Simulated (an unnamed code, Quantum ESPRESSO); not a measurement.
# Ca(100), 5 layers: capacitance across a vacuum gap, part 3 of 6

Aim: potential against charge for Ca(100), 5 layers facing a metal electrode, and the capacitance that follows.

Quantum ESPRESSO 7.5; plane-wave DFT, PBEsol, GBRV ultrasoft pseudopotentials; geometry by the unnamed code with PAW datasets.

So far. Step 3 (Ground state: charge -0.0467 e): Gauss's law asks for a slope of 180.95 q/A = -0.543 eV/Å in the gap; the run gives -0.539. Step 4 (SCF with pw.x: charge -0.0234 e): The electrode's potential over the Fermi level goes from 0.950 to 1.832 eV, the far face's from 2.828 to 2.823 eV.

### Step 5. Ground state

File q2.in:

```
&control
  prefix = 'q2'
  outdir = './out'
  pseudo_dir = './pseudo'
  calculation = 'scf'
  tprnfor = .true.
/
&system
  ibrav = 0
  nat = 5
  ntyp = 1
  ecutwfc = 40
  ecutrho = 200
  occupations = 'smearing'
  smearing = 'mv'
  degauss = 0.02
  assume_isolated = 'esm'
  esm_bc = 'bc3'
  tot_charge = 0.0
/
&electrons
  conv_thr = 1e-08
  mixing_beta = 0.4
  electron_maxstep = 120
  mixing_mode = 'local-TF'
  startingpot = 'file'
/
ATOMIC_SPECIES
  Ca  40.0780  ca_pbesol_v1.uspp.F.UPF
CELL_PARAMETERS angstrom
  3.94565583900000 0.00000000000000 0.00000000000000
  0.00000000000000 3.94565583900000 0.00000000000000
  0.00000000000000 0.00000000000000 26.16000000000000
ATOMIC_POSITIONS crystal
  Ca  0.000000000000 0.000000000000 -0.151932552594
  Ca  0.500000000000 0.500000000000 -0.045281176394
  Ca  0.000000000000 0.000000000000 0.061370199706
  Ca  0.500000000000 0.500000000000 0.165391754306
  Ca  -0.000000000000 0.000000000000 0.266611451677
K_POINTS automatic
  8 8 1 0 0 0
```

Run with:

```sh
> cp -r out/q1.save out/q2.save
> OMP_NUM_THREADS=1 mpirun -n 4 pw.x -nk 4 -in q2.in > q2.out
```

What it wrote:

```text
[banner, memory and clock lines left out]
Program PWSCF v.7.5 starts
[...]
Message from routine setup:
[...]
number of electrons       =        50.00
     number of Kohn-Sham states=           30
     kinetic-energy cutoff     =      40.0000  Ry
     charge density cutoff     =     200.0000  Ry
[...]
number of k points=    15  Marzari-Vanderbilt smearing, width (Ry)=  0.0200
[...]
Dense  grid:   131387 G-vectors     FFT dimensions: (  36,  36, 225)
[...]
The initial density is read from file :
[...]
negative rho (up, down):  4.119E-06 0.000E+00
     Starting wfcs are   50 randomized atomic wfcs
[...]
negative rho (up, down):  5.356E-04 0.000E+00
[...]
estimated scf accuracy    <       3.04312589 Ry
[...]
negative rho (up, down):  2.588E-04 0.000E+00
[...]
estimated scf accuracy    <       0.58932455 Ry
[...]
estimated scf accuracy    <       0.13671962 Ry
[...]
estimated scf accuracy    <       0.10062512 Ry
[...]
estimated scf accuracy    <       6.50495913 Ry
[...]
estimated scf accuracy    <       0.04014799 Ry
[...]
negative rho (up, down):  7.715E-06 0.000E+00
[...]
estimated scf accuracy    <       0.03410833 Ry
[...]
negative rho (up, down):  5.001E-06 0.000E+00
[...]
estimated scf accuracy    <       0.18021695 Ry
[...]
estimated scf accuracy    <       0.23157688 Ry
[...]
estimated scf accuracy    <       0.27428111 Ry
[...]
estimated scf accuracy    <       0.28237435 Ry
[...]
estimated scf accuracy    <       0.20458994 Ry
[...]
estimated scf accuracy    <       0.09538986 Ry
[...]
estimated scf accuracy    <       0.00301268 Ry
[...]
estimated scf accuracy    <       0.00446088 Ry
[...]
estimated scf accuracy    <       0.00058740 Ry
[...]
estimated scf accuracy    <       0.00061607 Ry
[...]
estimated scf accuracy    <       0.00061555 Ry
[...]
estimated scf accuracy    <       0.00048083 Ry
[...]
estimated scf accuracy    <       0.00005442 Ry
[...]
estimated scf accuracy    <       0.00006861 Ry
[...]
estimated scf accuracy    <       0.00003316 Ry
[...]
estimated scf accuracy    <       0.00003361 Ry
[...]
estimated scf accuracy    <       0.00002611 Ry
[...]
estimated scf accuracy    <       0.00001653 Ry
[...]
estimated scf accuracy    <       0.00005325 Ry
[...]
estimated scf accuracy    <       0.00003627 Ry
[...]
estimated scf accuracy    <       0.00004211 Ry
[...]
estimated scf accuracy    <       0.00002369 Ry
[...]
estimated scf accuracy    <       0.00002243 Ry
[...]
estimated scf accuracy    <       0.00003553 Ry
[...]
estimated scf accuracy    <       0.00007144 Ry
[...]
estimated scf accuracy    <       0.00001743 Ry
[...]
estimated scf accuracy    <       0.00000362 Ry
[...]
estimated scf accuracy    <       0.00000208 Ry
[...]
negative rho (up, down):  9.225E-08 0.000E+00
[...]
estimated scf accuracy    <       0.00000136 Ry
[...]
negative rho (up, down):  2.305E-06 0.000E+00
[...]
estimated scf accuracy    <       0.00000053 Ry
[...]
negative rho (up, down):  6.104E-06 0.000E+00
[...]
estimated scf accuracy    <       0.00000122 Ry
[...]
negative rho (up, down):  4.871E-06 0.000E+00
[...]
estimated scf accuracy    <       0.00000021 Ry
[...]
negative rho (up, down):  5.561E-06 0.000E+00
[...]
estimated scf accuracy    <       0.00000009 Ry
[...]
negative rho (up, down):  7.094E-06 0.000E+00
[...]
estimated scf accuracy    <       0.00000007 Ry
[...]
negative rho (up, down):  6.988E-06 0.000E+00
[...]
the Fermi energy is    -2.7963 ev
!    total energy              =    -374.14953307 Ry
     estimated scf accuracy    <          8.7E-09 Ry
     smearing contrib. (-TS)   =      -0.00167991 Ry
     internal energy E=F+TS    =    -374.14785316 Ry
[...]
one-electron contribution =  -20015.89716290 Ry
     hartree contribution      =    9994.78733279 Ry
     xc contribution           =     -58.04686658 Ry
     ewald contribution        =    9705.00884354 Ry
     convergence has been achieved in  42 iterations
     negative rho (up, down):  6.988E-06 0.000E+00
[...]
Total force =     0.008291     Total SCF correction =     0.000473
[...]
```

Numbers from this step:

| Quantity | Value |
| --- | --- |
| Fermi energy | -2.796 eV |
| vacuum line at the lower end of the cell, over the Fermi level | 2.814 eV |
| slope of the potential above | 0.001072 eV/Å |
| vacuum line at the upper end of the cell, over the Fermi level | 2.797 eV |

The run needed 42 iterations to bring the estimated error under 1e-08 Ry.

The electrode's potential over the Fermi level goes from 1.832 to 2.797 eV, the far face's from 2.823 to 2.814 eV.

### Step 6. SCF with pw.x: charge 0.0234 e

q3.in is the input of step 5 with these lines changed:

```diff
@@ -1,3 +1,3 @@
 &control
-  prefix = 'q2'
+  prefix = 'q3'
   outdir = './out'
@@ -18,3 +18,3 @@
   esm_bc = 'bc3'
-  tot_charge = 0.0
+  tot_charge = 0.0234
 /
```

Run with:

```sh
> cp -r out/q2.save out/q3.save
> OMP_NUM_THREADS=1 mpirun -n 4 pw.x -nk 4 -in q3.in > q3.out
```

What it wrote:

```text
[banner, memory and clock lines left out]
Program PWSCF v.7.5 starts
[...]
Message from routine setup:
[...]
number of electrons       =        49.98
     number of Kohn-Sham states=           30
     kinetic-energy cutoff     =      40.0000  Ry
     charge density cutoff     =     200.0000  Ry
[...]
number of k points=    15  Marzari-Vanderbilt smearing, width (Ry)=  0.0200
[...]
Dense  grid:   131387 G-vectors     FFT dimensions: (  36,  36, 225)
[...]
The initial density is read from file :
[...]
negative rho (up, down):  6.984E-06 0.000E+00
     Starting wfcs are   50 randomized atomic wfcs
[...]
negative rho (up, down):  5.188E-04 0.000E+00
[...]
estimated scf accuracy    <       3.03823069 Ry
[...]
negative rho (up, down):  2.687E-04 0.000E+00
[...]
estimated scf accuracy    <       0.57578955 Ry
[...]
estimated scf accuracy    <       0.12560077 Ry
[...]
estimated scf accuracy    <       0.08727258 Ry
[...]
estimated scf accuracy    <       5.90722589 Ry
[...]
estimated scf accuracy    <       0.04172298 Ry
[...]
negative rho (up, down):  1.006E-07 0.000E+00
[...]
estimated scf accuracy    <       0.03402802 Ry
[...]
negative rho (up, down):  3.540E-08 0.000E+00
[...]
estimated scf accuracy    <       0.08211328 Ry
[...]
estimated scf accuracy    <       0.17438096 Ry
[...]
estimated scf accuracy    <       0.11493061 Ry
[...]
estimated scf accuracy    <       0.19033772 Ry
[...]
estimated scf accuracy    <       0.14755275 Ry
[...]
negative rho (up, down):  1.020E-05 0.000E+00
[...]
estimated scf accuracy    <       0.00000029 Ry
[...]
negative rho (up, down):  9.004E-06 0.000E+00
[...]
estimated scf accuracy    <       0.00000018 Ry
[...]
negative rho (up, down):  7.854E-06 0.000E+00
[...]
estimated scf accuracy    <       0.00000025 Ry
[...]
negative rho (up, down):  9.293E-06 0.000E+00
[...]
estimated scf accuracy    <       0.00000015 Ry
[...]
negative rho (up, down):  9.713E-06 0.000E+00
[...]
estimated scf accuracy    <       0.00000014 Ry
[...]
negative rho (up, down):  9.589E-06 0.000E+00
[...]
estimated scf accuracy    <       0.00000006 Ry
[...]
negative rho (up, down):  9.847E-06 0.000E+00
[...]
estimated scf accuracy    <       0.00000005 Ry
[...]
negative rho (up, down):  8.396E-06 0.000E+00
[...]
estimated scf accuracy    <       0.00000002 Ry
[...]
negative rho (up, down):  9.386E-06 0.000E+00
[...]
estimated scf accuracy    <       0.00000003 Ry
[...]
negative rho (up, down):  1.017E-05 0.000E+00
[...]
the Fermi energy is    -3.8165 ev
!    total energy              =    -374.14287991 Ry
     estimated scf accuracy    <          4.0E-09 Ry
     smearing contrib. (-TS)   =      -0.00170528 Ry
     internal energy E=F+TS    =    -374.14117462 Ry
[...]
one-electron contribution =  -20012.15992591 Ry
     hartree contribution      =    9991.05125148 Ry
     xc contribution           =     -58.04134373 Ry
     ewald contribution        =    9705.00884354 Ry
     convergence has been achieved in  50 iterations
     negative rho (up, down):  1.017E-05 0.000E+00
[...]
Total force =     0.008292     Total SCF correction =     0.000136
[...]
```

This step gave:

* Fermi energy: -3.817 eV
* vacuum line at the lower end of the cell, over the Fermi level: 2.821 eV
* slope of the potential above: 0.2727 eV/Å
* vacuum line at the upper end of the cell, over the Fermi level: 3.817 eV

The electrode's potential over the Fermi level goes from 2.797 to 3.817 eV, the far face's from 2.814 to 2.821 eV.

### Step 7. Ground state: charge 0.0467 e

q4.in is the input of step 6 with these lines changed:

```diff
@@ -1,3 +1,3 @@
 &control
-  prefix = 'q3'
+  prefix = 'q4'
   outdir = './out'
@@ -18,3 +18,3 @@
   esm_bc = 'bc3'
-  tot_charge = 0.0234
+  tot_charge = 0.0467
 /
```

Run with:

```sh
> cp -r out/q3.save out/q4.save
> OMP_NUM_THREADS=1 mpirun -n 4 pw.x -nk 4 -in q4.in > q4.out
```

What it wrote:

```text
[banner, memory and clock lines left out]
Program PWSCF v.7.5 starts
[...]
Message from routine setup:
[...]
number of electrons       =        49.95
     number of Kohn-Sham states=           30
     kinetic-energy cutoff     =      40.0000  Ry
     charge density cutoff     =     200.0000  Ry
[...]
number of k points=    15  Marzari-Vanderbilt smearing, width (Ry)=  0.0200
[...]
Dense  grid:   131387 G-vectors     FFT dimensions: (  36,  36, 225)
[...]
The initial density is read from file :
[...]
negative rho (up, down):  1.017E-05 0.000E+00
     Starting wfcs are   50 randomized atomic wfcs
[...]
negative rho (up, down):  4.311E-04 0.000E+00
[...]
estimated scf accuracy    <       2.94980875 Ry
[...]
negative rho (up, down):  2.232E-04 0.000E+00
[...]
estimated scf accuracy    <       0.54619901 Ry
[...]
estimated scf accuracy    <       0.11372876 Ry
[...]
estimated scf accuracy    <       0.07505775 Ry
[...]
estimated scf accuracy    <       4.91336444 Ry
[...]
estimated scf accuracy    <       0.02355463 Ry
[...]
negative rho (up, down):  3.681E-05 0.000E+00
[...]
estimated scf accuracy    <       0.02091176 Ry
[...]
estimated scf accuracy    <       0.26526578 Ry
[...]
estimated scf accuracy    <       0.35606570 Ry
[...]
estimated scf accuracy    <       0.22441119 Ry
[...]
estimated scf accuracy    <       0.20282121 Ry
[...]
estimated scf accuracy    <       0.13712373 Ry
[...]
estimated scf accuracy    <       0.05487686 Ry
[...]
estimated scf accuracy    <       0.00447983 Ry
[...]
estimated scf accuracy    <       0.00096031 Ry
[...]
estimated scf accuracy    <       0.00337737 Ry
[...]
estimated scf accuracy    <       0.00150042 Ry
[...]
estimated scf accuracy    <       0.00064092 Ry
[...]
estimated scf accuracy    <       0.00016579 Ry
[...]
estimated scf accuracy    <       0.00054107 Ry
[...]
estimated scf accuracy    <       0.00031392 Ry
[...]
estimated scf accuracy    <       0.00037520 Ry
[...]
estimated scf accuracy    <       0.00017301 Ry
[...]
estimated scf accuracy    <       0.00002082 Ry
[...]
estimated scf accuracy    <       0.00004090 Ry
[...]
estimated scf accuracy    <       0.00002827 Ry
[...]
negative rho (up, down):  2.314E-08 0.000E+00
[...]
estimated scf accuracy    <       0.00004055 Ry
[...]
negative rho (up, down):  6.002E-06 0.000E+00
[...]
estimated scf accuracy    <       0.00001344 Ry
[...]
negative rho (up, down):  1.795E-05 0.000E+00
[...]
estimated scf accuracy    <       0.00000109 Ry
[...]
negative rho (up, down):  1.136E-05 0.000E+00
[...]
estimated scf accuracy    <       0.00000429 Ry
[...]
negative rho (up, down):  4.330E-06 0.000E+00
[...]
estimated scf accuracy    <       0.00000292 Ry
[...]
negative rho (up, down):  4.120E-06 0.000E+00
[...]
estimated scf accuracy    <       0.00000446 Ry
[...]
negative rho (up, down):  6.446E-07 0.000E+00
[...]
estimated scf accuracy    <       0.00000353 Ry
[...]
negative rho (up, down):  2.218E-06 0.000E+00
[...]
estimated scf accuracy    <       0.00000374 Ry
[...]
negative rho (up, down):  3.411E-06 0.000E+00
[...]
estimated scf accuracy    <       0.00000237 Ry
[...]
negative rho (up, down):  2.663E-06 0.000E+00
[...]
estimated scf accuracy    <       0.00000281 Ry
[...]
negative rho (up, down):  3.394E-06 0.000E+00
[...]
estimated scf accuracy    <       0.00000056 Ry
[...]
negative rho (up, down):  7.133E-06 0.000E+00
[...]
estimated scf accuracy    <       0.00000034 Ry
[...]
negative rho (up, down):  1.165E-05 0.000E+00
[...]
estimated scf accuracy    <       0.00000024 Ry
[...]
negative rho (up, down):  9.546E-06 0.000E+00
[...]
estimated scf accuracy    <       0.00000011 Ry
[...]
negative rho (up, down):  1.162E-05 0.000E+00
[...]
estimated scf accuracy    <       0.00000017 Ry
[...]
negative rho (up, down):  1.158E-05 0.000E+00
[...]
estimated scf accuracy    <       0.00000002 Ry
[...]
negative rho (up, down):  1.318E-05 0.000E+00
[...]
the Fermi energy is    -4.8759 ev
!    total energy              =    -374.13497005 Ry
     estimated scf accuracy    <          7.8E-09 Ry
     smearing contrib. (-TS)   =      -0.00173443 Ry
     internal energy E=F+TS    =    -374.13323562 Ry
[...]
one-electron contribution =  -20008.26563889 Ry
     hartree contribution      =    9987.15914934 Ry
     xc contribution           =     -58.03558960 Ry
     ewald contribution        =    9705.00884354 Ry
     convergence has been achieved in  43 iterations
     negative rho (up, down):  1.318E-05 0.000E+00
[...]
Total force =     0.008226     Total SCF correction =     0.000239
[...]
```

Numbers from this step:

| Property | Result |
| --- | --- |
| Fermi energy | -4.876 eV |
| vacuum line at the lower end of the cell, over the Fermi level | 2.822 eV |
| slope of the potential above | 0.5435 eV/Å |
| vacuum line at the upper end of the cell, over the Fermi level | 4.876 eV |

The electrode's potential over the Fermi level goes from 3.817 to 4.876 eV, the far face's from 2.821 to 2.822 eV.

(Continued in part 4 of 6.)

[Logs are printed without paths, hosts, clocks, repeated set-up lines and the standing remarks that a program may print on its own settings, such as how far it seeks lower states.]

[Hosts, paths, dates, database ids (printed as entryN), source tags and the programs' standing remarks are cut or masked in the printed files.]

[Maps of the electrostatic potential energy from the unnamed code leave out the sawtooth potential of an applied field or a dipole correction, so their vacuum need not be flat; planar profiles and work functions include it.]
